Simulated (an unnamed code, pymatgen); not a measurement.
# Powder pattern of CaCr

Space group Fm-3m (no. 225), a = 6.1110 Å.

```csv
site,atom,x,y,z
4b,Cr,1/2,0,0
4a,Ca,0,0,0
```

A made-up structure: cell and coordinates come from a PBEsol relaxation of a made-up starting structure.

Give the powder pattern for Cu Kα1 X-rays, λ = 1.54056 Å, 2θ from 5° to 90° (lines of intensity 0.5 or more; no thermal factor).

```csv
2θ (°),d (Å),I,hkl
25.221,3.5282,2.8,111
29.203,3.0555,100.0,200
41.773,2.1606,70.2,220
49.424,1.8425,1.2,311
51.780,1.7641,23.4,222
60.556,1.5277,10.4,400
68.625,1.3665,27.3,420
76.269,1.2474,19.6,422
```

The strongest lines are 200 at 29.20°, 220 at 41.77° and 420 at 68.62°. Calculated with pymatgen: kinematic powder X-ray diffraction, neutral independent atoms without anomalous dispersion, Lorentz-polarisation factor of an unpolarised beam without monochromator.

Intensity goes as |F|² × multiplicity × Lorentz-polarisation factor, with F = Σ f exp(−B s²) × Σ exp 2πi(hx + ky + lz) over the elements, s = sin θ/λ (f in electrons):

| hkl | s (Å⁻¹) | Cr: f·T × phase sum | Ca: f·T × phase sum | abs F | m | LP | I |
| --- | --- | --- | --- | --- | --- | --- | --- |
| 200 | 0.164 | 19.56 × (4.00) | 15.34 × (4.00) | 139.6 | 6 | 28.6 | 100.0 |
| 400 | 0.327 | 14.14 × (4.00) | 11.14 × (4.00) | 101.1 | 6 | 5.7 | 10.4 |
| 111 | 0.142 | 20.33 × (-4.00) | 15.99 × (4.00) | 17.4 | 8 | 39.1 | 2.8 |

For 200, |F| is 100 % of what all atoms in phase would give; for 111 it is 12 %.

Give the powder pattern for neutrons of λ = 1.494 Å, 2θ from 10° to 80° (lines of intensity 1 or more; no thermal factor).

```
2θ (°)   d (Å)      I       hkl
24.447  3.5282    2.8       111
28.302  3.0555   96.8       200
40.454  2.1606  100.0       220
47.835  1.8425    2.4       311
50.105  1.7641   46.0       222
58.544  1.5277   26.9       400
64.393  1.4020    1.5       331
66.278  1.3665   89.7       420
73.575  1.2474   78.1       422
78.866  1.1761    1.6  511, 333
```

The strongest lines are 220 at 40.45°, 200 at 28.30° and 420 at 66.28°. Calculated with pymatgen: kinematic powder neutron diffraction, constant wavelength, bound coherent scattering lengths of natural elements, Lorentz factor 1/(sin² θ cos θ), nuclear scattering alone.

Scattering powers: Cr Z = 24, b = 3.635 fm and Ca Z = 20, b = 4.7 fm.

Measured cost of the runs behind these results (CaCr), all on 4 threads of Arm Neoverse V1, shared host:

| program | run | level | atoms | k-mesh | cutoff | wall time |
| --- | --- | --- | --- | --- | --- | --- |
| pymatgen | X-ray powder pattern | – | – | – | – | 1.8 s |
| pymatgen | neutron powder pattern | – | – | – | – | 1.4 s |
| unnamed code | cell relaxation | PBEsol, spin-polarised | 2 | 8×8×8 | 420 eV | 8.5 s |

[Logs are printed without paths, hosts, clocks, repeated set-up lines and the standing remarks that a program may print on its own settings, such as how far it seeks lower states.]

[A formula made up here can match a known compound.]
